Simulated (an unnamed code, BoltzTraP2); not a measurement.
## NaAgH2 (invented, alpha-NaFeO2 type): deformation potentials from strained cells

Aim: how do the band edges of NaAgH2 (invented, alpha-NaFeO2 type) move and split under small strains? The cell was relaxed beforehand at this level; its volume lies 29.3 % under that of the starting entry.

Calculated with the unnamed code; DFT LDA, scalar-relativistic, plane waves, PAW.

Most raw output is cut from this account.

## (1) The structure

Symmetry: R-3m, No. 166, trigonal system. The conventional cell has a = 3.121 Å, b = 3.121 Å, c = 15.431 Å, α = 90.00°, β = 90.00°, γ = 120.00°. Nearest to Na lie 6 H at 2.34 Å. Ag has 6 H at 2.10 Å nearest. H has 3 Ag at 2.10 Å and 3 Na at 2.34 Å nearest. Farther neighbours are not listed.

## (2) Tight relaxation

The runs that follow take small differences, which need a base closer to rest than an ordinary relaxation gives.

File input.yaml:

```yaml
crystal:
  lattice:
    - [1.5602667212, 0.9008204115, 5.1437948164]
    - [-1.5602667212, 0.9008204115, 5.1437948164]
    - [0.0, -1.801640823, 5.1437948164]
  atoms:
    - { symbol: Na, position: [1.0, 0.0, 0.0] }
    - { symbol: Ag, position: [0.5, 0.5, 0.5] }
    - { symbol: H, position: [0.2369055112, 0.2369055112, 0.2369055112] }
    - { symbol: H, position: [0.7630944888, 0.7630944888, 0.7630944888] }
kpoints:
  mp_grid: { grid: [12, 12, 12] }
hamiltonian:
  xc: lda
scf:
  occupations: { method: fixed }
output:
  forces: true
  stress: true
  eigenvalues: true
relax:
  adjacent_minimum: "off"
  f_tol: 0.001
  max_steps: 60
  cell: { stress_tol: 0.01 }
```

Command:

```console
$ dft run input.yaml --threads 2 --pin off --max-ram 5120MiB --backend cpu --events-out ev --progress --plain --runs-dir out
```

It took 2.8 s on 2 threads of AMD EPYC 9R45, shared host; peak memory 0.49 GiB; 5.5 s of CPU time.

Little changed from the start: no atom moved by 0.005 Å and no cell edge by 0.1 %.

This step gave:

```
free energy                         : -8955.7131 eV
pressure                            : -1.94e-4 GPa
energy per atom                     : -2238.9283 eV
volume per atom                     : 10.84 Å³
VBM k                               : 0, 0.25, -0.25
CBM k                               : 0.08333, -0.4167, -0.4167
gap on the ground-state mesh        : 1.542 eV
direct gap on the ground-state mesh : 1.626 eV
```

## (3) Effective masses

Central differences along 13 directions give the curvature at each extremum. Two step lengths are used, which the caption names.

input.yaml, the sections that differ from step 2:

```yaml
scf:
  occupations: { method: gaussian, width: 0.01 }
  n_extra_bands: 10
output:
  eigenvalues: true
  eigenstates:
    kpoints:
      - [0.12981253, -0.398079245, -0.397960956]
      - [0.131799123, -0.400065838, -0.397960956]
      - [0.13095949, -0.396932285, -0.400254876]
      - [0.136361813, -0.391529962, -0.391411673]
      - [0.132028287, -0.398672955, -0.399583003]
      - [0.13040624, -0.400295002, -0.396338909]
      - [0.135848306, -0.394852936, -0.393329914]
      - [0.126586221, -0.404115021, -0.402591998]
      [... 257 more points cut here ...]
checkpoint:
  read: start.run
  write: ck
  compress: false
  write_wavefunctions: false
  write_every: 100000
# crystal, kpoints, hamiltonian: as in step 2
# relax: removed
```

Wall time 2.6 s (2 threads); peak memory 0.49 GiB; 5 s of CPU time.

This step gave:

| Property | Result |
| --- | --- |
| gap | 1.460 eV |
| least direct gap at the extrema | 1.8 eV |

Principal masses from central differences at 0.008 and 0.03 1/Å; none where several bands meet, where no mass tensor could be fitted or where the gap at the point is too small for a parabola. Band extrema:

```tsv
band	point	k1	k2	k3	valleys in the zone	degeneracy	E - E_VBM (eV)	direct gap there (eV)	m1 (m_e)	m2 (m_e)	m3 (m_e)	DOS mass of one valley (m_e)	conductivity mass (m_e)	non-parabolicity (1/eV)
conduction	(0.13,0.6,0.6)	0.1298	-0.3981	-0.398	6	1	1.46	1.8	0.205	0.759	1.28	0.584	0.43	-
conduction	(0.02,0.38,0.65)	0.0167	0.3754	-0.3495	12	1	1.522	1.939	0.251	0.539	3.33	0.767	0.489	-
conduction	Γ	0	0	0	1	1	1.756	5.716	0.276	1.37	1.37	0.804	0.59	-
valence	Γ-S_0 0.74	-5.00e-4	0.2556	-0.2562	6	1	0	2.901	0.31	0.44	18.3	1.36	0.54	-
valence	(0.08,0.3,-0.21)	0.0819	0.3011	-0.207	12	1	-0.0036	2.864	0.266	0.554	17.1	1.36	0.534	-
```

The refined gap is 1.460 eV, 82 meV under the value on the ground-state mesh, which misses an extremum.

## (4) Strained cell: uniform, +0.5 %

Uniform scaling of the cell gives the volume potentials and the stiffness against it.

The cell differs from the one that the last finished run ended in (a 5.450 → 5.477 Å, b 5.450 → 5.477 Å, c 5.450 → 5.477 Å).

File input.yaml:

```yaml
crystal:
  lattice:
    - [1.5680680548, 0.9053245136, 5.1695137905]
    - [-1.5680680548, 0.9053245136, 5.1695137905]
    - [0.0, -1.8106490271, 5.1695137905]
  atoms:
    - { symbol: Na, position: [1.0, 0.0, 0.0] }
    - { symbol: Ag, position: [0.5, 0.5, 0.5] }
    - { symbol: H, position: [0.2369055112, 0.2369055112, 0.2369055112] }
    - { symbol: H, position: [0.7630944888, 0.7630944888, 0.7630944888] }
kpoints:
  mp_grid: { grid: [9, 9, 9] }
hamiltonian:
  xc: lda
scf:
  occupations: { method: gaussian, width: 0.01 }
  n_extra_bands: 7
output:
  forces: true
  stress: true
  eigenvalues: true
  eigenstates:
    kpoints:
      - [-0.12981253, 0.398079245, 0.397960956]
      - [-0.12981253, 0.397960956, 0.398079245]
      - [0.398079245, -0.12981253, 0.397960956]
      - [0.397960956, -0.12981253, 0.398079245]
      - [0.398079245, 0.397960956, -0.12981253]
      - [0.397960956, 0.398079245, -0.12981253]
      - [-0.016719913, -0.375397291, 0.349542987]
      - [-0.016719913, 0.349542987, -0.375397291]
      - [-0.375397291, -0.016719913, 0.349542987]
      - [0.349542987, -0.016719913, -0.375397291]
      - [-0.375397291, 0.349542987, -0.016719913]
      - [0.349542987, -0.375397291, -0.016719913]
      - [0.0, 0.0, 0.0]
      - [0.000486626, -0.255619087, 0.256208003]
      - [0.000486626, 0.256208003, -0.255619087]
      - [-0.255619087, 0.000486626, 0.256208003]
      - [0.256208003, 0.000486626, -0.255619087]
      - [-0.255619087, 0.256208003, 0.000486626]
      - [0.256208003, -0.255619087, 0.000486626]
  write_potential: true
  volumetric_format: npy
relax:
  adjacent_minimum: "off"
  f_tol: 0.002
  max_steps: 30
```

Wall time 2.8 s (2 threads); peak memory 0.44 GiB.

Relaxation path:

```tsv
step	energy less that of the first step (eV)	largest force component (eV/Å)
1	0.0000	0.0207
2	0.0000	0.0191
3	-0.0001	0.0002
4	-0.0001	0.0002
```

Forces are held to the 12 operations that the run works with; a distortion that breaks them can't arise in this run.

Final coordinates:

```xyz
4
Lattice="1.5681 0.9053 5.1695 -1.5681 0.9053 5.1695 0.0000 -1.8106 5.1695" Properties=species:S:1:pos:R:3 pbc="T T T"
Na    1.5681    0.9053    5.1695
Ag    0.0000    0.0000    7.7543
H     0.0000    0.0000    3.6671
H     0.0000    0.0000   11.8415
```

From the run's Fermi level; bands 1 to 15 are filled. Levels at the listed points:

```tsv
k1	k2	k3	band 13 (eV)	band 14 (eV)	band 15 (eV)	band 16 (eV)	band 17 (eV)	band 18 (eV)
-0.1298	0.3981	0.398	-4.899	-4.122	-1.083	0.7129	1.697	7.43
-0.1298	0.398	0.3981	-4.899	-4.122	-1.083	0.7129	1.697	7.43
0.3981	-0.1298	0.398	-4.899	-4.122	-1.083	0.7129	1.697	7.43
0.398	-0.1298	0.3981	-4.899	-4.122	-1.083	0.7129	1.697	7.43
0.3981	0.398	-0.1298	-4.899	-4.122	-1.083	0.7129	1.697	7.43
0.398	0.3981	-0.1298	-4.899	-4.122	-1.083	0.7129	1.697	7.43
-0.0167	-0.3754	0.3495	-4.927	-2.172	-1.157	0.7626	2.269	3.931
-0.0167	0.3495	-0.3754	-4.927	-2.172	-1.157	0.7626	2.269	3.931
-0.3754	-0.0167	0.3495	-4.927	-2.172	-1.157	0.7626	2.269	3.931
0.3495	-0.0167	-0.3754	-4.927	-2.172	-1.157	0.7626	2.269	3.931
-0.3754	0.3495	-0.0167	-4.927	-2.172	-1.157	0.7626	2.269	3.931
0.3495	-0.3754	-0.0167	-4.927	-2.172	-1.157	0.7626	2.269	3.931
0	0	0	-4.769	-4.669	-4.669	0.9945	7.966	9.058
5.00e-4	-0.2556	0.2562	-5.017	-3.319	-0.7402	2.123	2.925	3.693
5.00e-4	0.2562	-0.2556	-5.017	-3.319	-0.7402	2.123	2.925	3.693
-0.2556	5.00e-4	0.2562	-5.017	-3.319	-0.7402	2.123	2.925	3.693
0.2562	5.00e-4	-0.2556	-5.017	-3.319	-0.7402	2.123	2.925	3.693
-0.2556	0.2562	5.00e-4	-5.017	-3.319	-0.7402	2.123	2.925	3.693
0.2562	-0.2556	5.00e-4	-5.017	-3.319	-0.7402	2.123	2.925	3.693
```

The pressure is -0.86 GPa.

## (5) Strained cell: uniform, -0.5 %

The same strain reversed: the difference of the two runs gives the linear term.

The cell differs from the one that the last finished run ended in (a 5.477 → 5.423 Å, b 5.477 → 5.423 Å, c 5.477 → 5.423 Å).

Changes to input.yaml since step 4:

```diff
@@ -2,5 +2,5 @@
   lattice:
-    - [1.5680680548, 0.9053245136, 5.1695137905]
-    - [-1.5680680548, 0.9053245136, 5.1695137905]
-    - [0.0, -1.8106490271, 5.1695137905]
+    - [1.5524653876, 0.8963163094, 5.1180758423]
+    - [-1.5524653876, 0.8963163094, 5.1180758423]
+    - [0.0, -1.7926326189, 5.1180758423]
   atoms:
```

Run time: 2.6 s. Hardware: 2 threads; peak memory 0.43 GiB; 5 s of CPU time.

Relaxation path:

```tsv
step	energy less that of the first step (eV)	largest force component (eV/Å)
1	0.0000	0.0222
2	0.0000	0.0205
3	-0.0002	0.0002
4	-0.0002	0.0002
```

The run keeps the 12 symmetry operations that it works with, so distortions that break them were not tested.

Final coordinates:

```xyz
4
Lattice="1.5525 0.8963 5.1181 -1.5525 0.8963 5.1181 0.0000 -1.7926 5.1181" Properties=species:S:1:pos:R:3 pbc="T T T"
Na    1.5525    0.8963    5.1181
Ag    0.0000    0.0000    7.6771
H     0.0000    0.0000    3.6444
H     0.0000    0.0000   11.7099
```

From the run's Fermi level; bands 1 to 15 are filled. Levels at the listed points:

```tsv
k1	k2	k3	band 13 (eV)	band 14 (eV)	band 15 (eV)	band 16 (eV)	band 17 (eV)	band 18 (eV)
-0.1298	0.3981	0.398	-5.004	-4.189	-1.106	0.6991	1.671	7.556
-0.1298	0.398	0.3981	-5.004	-4.189	-1.106	0.6991	1.671	7.556
0.3981	-0.1298	0.398	-5.004	-4.189	-1.106	0.6991	1.671	7.556
0.398	-0.1298	0.3981	-5.004	-4.189	-1.106	0.6991	1.671	7.556
0.3981	0.398	-0.1298	-5.004	-4.189	-1.106	0.6991	1.671	7.556
0.398	0.3981	-0.1298	-5.004	-4.189	-1.106	0.6991	1.671	7.556
-0.0167	-0.3754	0.3495	-5.037	-2.219	-1.185	0.7736	2.256	3.976
-0.0167	0.3495	-0.3754	-5.037	-2.219	-1.185	0.7736	2.256	3.976
-0.3754	-0.0167	0.3495	-5.037	-2.219	-1.185	0.7736	2.256	3.976
0.3495	-0.0167	-0.3754	-5.037	-2.219	-1.185	0.7736	2.256	3.976
-0.3754	0.3495	-0.0167	-5.037	-2.219	-1.185	0.7736	2.256	3.976
0.3495	-0.3754	-0.0167	-5.037	-2.219	-1.185	0.7736	2.256	3.976
0	0	0	-4.921	-4.762	-4.762	1.007	8.101	9.221
5.00e-4	-0.2556	0.2562	-5.135	-3.375	-0.7688	2.169	2.915	3.688
5.00e-4	0.2562	-0.2556	-5.135	-3.375	-0.7688	2.169	2.915	3.688
-0.2556	5.00e-4	0.2562	-5.135	-3.375	-0.7688	2.169	2.915	3.688
0.2562	5.00e-4	-0.2556	-5.135	-3.375	-0.7688	2.169	2.915	3.688
-0.2556	0.2562	5.00e-4	-5.135	-3.375	-0.7688	2.169	2.915	3.688
0.2562	-0.2556	5.00e-4	-5.135	-3.375	-0.7688	2.169	2.915	3.688
```

The pressure is 0.92 GPa.

First to last step the energy falls by 0.000 eV; the largest move, 0.007 Å, is that of H4 and 1 other atom alike.

## (6) Strained cell: along x, +0.5 %

A stretch along x gives the potentials and stresses for that axis.

Changes to input.yaml since step 5:

```diff
@@ -2,5 +2,5 @@
   lattice:
-    - [1.5524653876, 0.8963163094, 5.1180758423]
-    - [-1.5524653876, 0.8963163094, 5.1180758423]
-    - [0.0, -1.7926326189, 5.1180758423]
+    - [1.5680680548, 0.9008204115, 5.1437948164]
+    - [-1.5680680548, 0.9008204115, 5.1437948164]
+    - [0.0, -1.801640823, 5.1437948164]
   atoms:
```

It took 4.6 s on 2 threads; peak memory 0.51 GiB.

Step by step:

```tsv
step	energy less that of the first step (eV)	largest force component (eV/Å)
1	0.0000	0.0093
2	0.0000	0.0086
3	-0.0001	0.0019
```

The run keeps the 4 symmetry operations that it works with, so distortions that break them were not tested.

The relaxed structure:

```cif
data_structure
_symmetry_space_group_name_H-M 'P 1'
_symmetry_Int_Tables_number 1
_cell_length_a 5.4524
_cell_length_b 5.4524
_cell_length_c 5.4502
_cell_angle_alpha 33.306
_cell_angle_beta 33.306
_cell_angle_gamma 33.428
_cell_volume 43.60
loop_
_atom_site_label
_atom_site_type_symbol
_atom_site_fract_x
_atom_site_fract_y
_atom_site_fract_z
_atom_site_occupancy
Na1 Na 0.00000 0.00000 0.00000 1
Ag2 Ag 0.50000 0.50000 0.50000 1
H3 H 0.23753 0.23753 0.23499 1
H4 H 0.76247 0.76247 0.76501 1
```

From the run's Fermi level; bands 1 to 15 are filled. Levels at the listed points:

```tsv
k1	k2	k3	band 13 (eV)	band 14 (eV)	band 15 (eV)	band 16 (eV)	band 17 (eV)	band 18 (eV)
-0.1298	0.3981	0.398	-4.941	-4.159	-1.119	0.6837	1.678	7.466
-0.1298	0.398	0.3981	-4.941	-4.159	-1.119	0.6837	1.678	7.466
0.3981	-0.1298	0.398	-4.941	-4.159	-1.119	0.6837	1.678	7.466
0.398	-0.1298	0.3981	-4.941	-4.159	-1.119	0.6837	1.678	7.466
0.3981	0.398	-0.1298	-4.95	-4.153	-1.065	0.7171	1.694	7.515
0.398	0.3981	-0.1298	-4.95	-4.153	-1.065	0.7171	1.694	7.515
-0.0167	-0.3754	0.3495	-4.974	-2.2	-1.184	0.7435	2.248	3.939
-0.0167	0.3495	-0.3754	-4.974	-2.199	-1.187	0.7437	2.247	3.942
-0.3754	-0.0167	0.3495	-4.974	-2.2	-1.184	0.7435	2.248	3.939
0.3495	-0.0167	-0.3754	-4.974	-2.199	-1.187	0.7437	2.247	3.942
-0.3754	0.3495	-0.0167	-4.973	-2.202	-1.162	0.7496	2.268	3.922
0.3495	-0.3754	-0.0167	-4.973	-2.202	-1.162	0.7496	2.268	3.922
0	0	0	-4.812	-4.713	-4.71	1.015	7.98	9.107
5.00e-4	-0.2556	0.2562	-5.065	-3.35	-0.7457	2.107	2.912	3.7
5.00e-4	0.2562	-0.2556	-5.065	-3.35	-0.7456	2.107	2.913	3.699
-0.2556	5.00e-4	0.2562	-5.065	-3.35	-0.7457	2.107	2.912	3.7
0.2562	5.00e-4	-0.2556	-5.065	-3.35	-0.7456	2.107	2.913	3.699
-0.2556	0.2562	5.00e-4	-5.068	-3.355	-0.7789	2.14	2.91	3.683
0.2562	-0.2556	5.00e-4	-5.068	-3.355	-0.7789	2.14	2.91	3.683
```

From the first step to the last the energy fell by 0.000 eV, and the largest move was 0.006 Å (H3 and 1 other atom alike).

## (7) Strained cell: along x, -0.5 %

The opposite sign, so that central differences cancel the even orders.

Changes to input.yaml since step 6:

```diff
@@ -2,4 +2,4 @@
   lattice:
-    - [1.5680680548, 0.9008204115, 5.1437948164]
-    - [-1.5680680548, 0.9008204115, 5.1437948164]
+    - [1.5524653876, 0.9008204115, 5.1437948164]
+    - [-1.5524653876, 0.9008204115, 5.1437948164]
     - [0.0, -1.801640823, 5.1437948164]
```

Run time: 4.6 s. Hardware: 2 threads; peak memory 0.52 GiB; 8.9 s of CPU time.

Relaxation path:

```tsv
step	energy less that of the first step (eV)	largest force component (eV/Å)
1	0.0000	0.0098
2	0.0000	0.0090
3	-0.0001	0.0019
```

The run keeps the 4 symmetry operations that it works with, so distortions that break them were not tested.

The relaxed structure:

```
Na Ag H
1.0
     1.55247    0.90082    5.14379
    -1.55247    0.90082    5.14379
     0.00000   -1.80164    5.14379
Na Ag H
1 1 2
Direct
  0.00000 0.00000 0.00000
  0.50000 0.50000 0.50000
  0.23633 0.23633 0.23875
  0.76367 0.76367 0.76125
```

From the run's Fermi level; bands 1 to 15 are filled. Levels at the listed points:

```tsv
k1	k2	k3	band 13 (eV)	band 14 (eV)	band 15 (eV)	band 16 (eV)	band 17 (eV)	band 18 (eV)
-0.1298	0.3981	0.398	-4.972	-4.162	-1.081	0.7175	1.679	7.508
-0.1298	0.398	0.3981	-4.972	-4.162	-1.081	0.7175	1.679	7.508
0.3981	-0.1298	0.398	-4.972	-4.162	-1.081	0.7175	1.679	7.508
0.398	-0.1298	0.3981	-4.972	-4.162	-1.081	0.7175	1.679	7.508
0.3981	0.398	-0.1298	-4.963	-4.168	-1.134	0.6821	1.663	7.46
0.398	0.3981	-0.1298	-4.963	-4.168	-1.134	0.6821	1.663	7.46
-0.0167	-0.3754	0.3495	-5.001	-2.202	-1.169	0.7827	2.266	3.957
-0.0167	0.3495	-0.3754	-5	-2.203	-1.167	0.7826	2.268	3.954
-0.3754	-0.0167	0.3495	-5.001	-2.202	-1.169	0.7827	2.266	3.957
0.3495	-0.0167	-0.3754	-5	-2.203	-1.167	0.7826	2.268	3.954
-0.3754	0.3495	-0.0167	-5.002	-2.2	-1.191	0.7759	2.245	3.974
0.3495	-0.3754	-0.0167	-5.002	-2.2	-1.191	0.7759	2.245	3.974
0	0	0	-4.889	-4.732	-4.729	0.9761	8.076	9.159
5.00e-4	-0.2556	0.2562	-5.098	-3.356	-0.7748	2.174	2.916	3.671
5.00e-4	0.2562	-0.2556	-5.098	-3.356	-0.7749	2.174	2.916	3.671
-0.2556	5.00e-4	0.2562	-5.098	-3.356	-0.7748	2.174	2.916	3.671
0.2562	5.00e-4	-0.2556	-5.098	-3.356	-0.7749	2.174	2.916	3.671
-0.2556	0.2562	5.00e-4	-5.094	-3.35	-0.7421	2.143	2.919	3.686
0.2562	-0.2556	5.00e-4	-5.094	-3.35	-0.7421	2.143	2.919	3.686
```

First to last step the energy falls by 0.000 eV; the largest move, 0.006 Å, is that of H4 and 1 other atom alike.

## (8) Strained cell: along z, +0.5 %

A stretch along z gives the potentials and stresses for that axis.

Changes to input.yaml since step 7:

```diff
@@ -2,5 +2,5 @@
   lattice:
-    - [1.5524653876, 0.9008204115, 5.1437948164]
-    - [-1.5524653876, 0.9008204115, 5.1437948164]
-    - [0.0, -1.801640823, 5.1437948164]
+    - [1.5602667212, 0.9008204115, 5.1695137905]
+    - [-1.5602667212, 0.9008204115, 5.1695137905]
+    - [0.0, -1.801640823, 5.1695137905]
   atoms:
```

The job ended after 2.2 s (2 threads; peak memory 0.43 GiB).

From the run's Fermi level; bands 1 to 15 are filled. Levels at the listed points:

```tsv
k1	k2	k3	band 13 (eV)	band 14 (eV)	band 15 (eV)	band 16 (eV)	band 17 (eV)	band 18 (eV)
-0.1298	0.3981	0.398	-4.94	-4.146	-1.096	0.7068	1.672	7.422
-0.1298	0.398	0.3981	-4.94	-4.146	-1.096	0.7068	1.672	7.422
0.3981	-0.1298	0.398	-4.94	-4.146	-1.096	0.7068	1.672	7.422
0.398	-0.1298	0.3981	-4.94	-4.146	-1.096	0.7068	1.672	7.422
0.3981	0.398	-0.1298	-4.94	-4.146	-1.096	0.7068	1.672	7.422
0.398	0.3981	-0.1298	-4.94	-4.146	-1.096	0.7068	1.672	7.422
-0.0167	-0.3754	0.3495	-4.971	-2.19	-1.171	0.78	2.258	3.941
-0.0167	0.3495	-0.3754	-4.971	-2.19	-1.171	0.78	2.258	3.941
-0.3754	-0.0167	0.3495	-4.971	-2.19	-1.171	0.78	2.258	3.941
0.3495	-0.0167	-0.3754	-4.971	-2.19	-1.171	0.78	2.258	3.941
-0.3754	0.3495	-0.0167	-4.971	-2.19	-1.171	0.78	2.258	3.941
0.3495	-0.3754	-0.0167	-4.971	-2.19	-1.171	0.78	2.258	3.941
0	0	0	-4.862	-4.705	-4.705	0.9397	8.041	9.095
5.00e-4	-0.2556	0.2562	-5.064	-3.338	-0.7627	2.151	2.914	3.66
5.00e-4	0.2562	-0.2556	-5.064	-3.338	-0.7627	2.151	2.914	3.66
-0.2556	5.00e-4	0.2562	-5.064	-3.338	-0.7627	2.151	2.914	3.66
0.2562	5.00e-4	-0.2556	-5.064	-3.338	-0.7627	2.151	2.914	3.66
-0.2556	0.2562	5.00e-4	-5.064	-3.338	-0.7627	2.151	2.914	3.66
0.2562	-0.2556	5.00e-4	-5.064	-3.338	-0.7627	2.151	2.914	3.66
```

[end of part 1 of 2]

[Launcher and loader lines and one remark on files are left out of these logs.]

[Logs are printed without paths, hosts, clocks, repeated set-up lines and the standing remarks that a program may print on its own settings, such as how far it seeks lower states.]

[Hosts, paths, dates, database ids (printed as entryN), source tags and the programs' standing remarks are cut or masked in the printed files.]
